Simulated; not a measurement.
### Ga2Se2 bilayer (AA') in a perpendicular field

The cell holds 8 atoms: 4 Se and 4 Ga. Cell: a = 3.771 Å, b = 3.771 Å, c = 30.802 Å, α = 90.0°, β = 90.0°, γ = 120.0°. Regions: layer 1: Ga2Se2, 4 atoms (2 Se and 2 Ga); layer 2: Ga2Se2, 4 atoms (2 Se and 2 Ga). Vacuum lies along c.

```
method                                     : plane-wave DFT, PBE-D3(BJ), built-in PAW (and 1 further level or step)
program                                    : unnamed code
settings of one run                        : cutoff 420 eV, 12×12×1 k-mesh, smearing width 0.02585 eV, 2 layers, stack Ga2Se2 bilayer (AA'), PAW set soft 2
cost                                       : 12 runs, 10 min in all on 4 threads of Arm Neoverse V1, shared host (the runs of this entry)
notes                                      : The program’s warnings: xc potential rough in thin density. Semilocal functionals give gaps that are too small, and excitons are not included. Spin-orbit coupling is left out.
gap without field                          : 1.53 eV
ionisation energy, upper face              : 5.47 eV
electron affinity, upper face              : 3.94 eV
equivalent conductor thickness, atoms held : 13.6 Å
```

The induced dipole equals that of a perfect conductor 13.59 Å thick, while the outer atoms lie 12.80 Å apart; an out-of-plane ε follows only once a thickness t is chosen, by 1 − 1/ε = 13.59 Å / t. The gap goes from 1.53 eV to 1.36 eV at -0.4 V/Å.

[Logs are printed without paths, hosts, clocks, repeated set-up lines and the standing remarks that a program may print on its own settings, such as how far it seeks lower states.]

[Hosts, paths, dates, database ids (printed as entryN), source tags and the programs' standing remarks are cut or masked in the printed files.]

[Maps of the electrostatic potential energy from the program leave out the sawtooth potential of an applied field or a dipole correction, so their vacuum need not be flat; planar profiles and work functions include it.]
